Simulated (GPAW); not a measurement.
Entries from a set of simulations; values are calculated unless marked as measured.

## AlAs (honeycomb monolayer): G0W0 with GPAW, start to end

The cell holds 2 atoms: 1 Al and 1 As. Cell: a = 4.063 Å, b = 4.063 Å, c = 11.400 Å, α = 90.0°, β = 90.0°, γ = 120.0°. Vacuum lies along c.

```
method               : DFT, PBE, plane waves, PAW (and 1 further level or step)
program              : GPAW 26.7.0
settings of one run  : cutoff 550 eV, GPAW PAW setups 1.2.1 data release, 9×9×1 k-mesh
cost                 : 4 runs, 4.1 min in all on 4 MPI ranks of Arm Neoverse V1, shared host (the runs of this entry)
notes                : Values taken over the cell’s volume include its vacuum. The start is a generated structure, not a measured one. Limits: no spin-orbit coupling. Bands and cutoff are finite, so the gap is not at the basis limit. The miss can reach some tenths of an eV and take either sign; the mesh is an error of its own.
PBE gap              : 1.68 eV, indirect
G0W0 gap on the mesh : 3.21 eV
GW settings          : 9×9×1 mesh, 172 bands, screening to 60 eV, full frequency, Hilbert transform
known limits         : not at the basis limit; no spin-orbit coupling
```

G0W0 moves the gap on the mesh from 1.68 eV to 3.21 eV (+1.54 eV), with Z of 0.72 and 0.75 at the edges. Only 2 of the mesh's irreducible points were corrected, so a valley elsewhere could overtake.

[Paths, hosts, dates, memory and timing lines, banners, echoed tables and standing remarks are left out of the program output.]

[Logs are printed without paths, hosts, clocks, repeated set-up lines and the standing remarks that a program may print on its own settings, such as how far it seeks lower states.]

[Runs of the session that timed out or met a known fault of the program may be left out.]

[Hosts, paths, dates, database ids (printed as entryN), source tags and the programs' standing remarks are cut or masked in the printed files.]
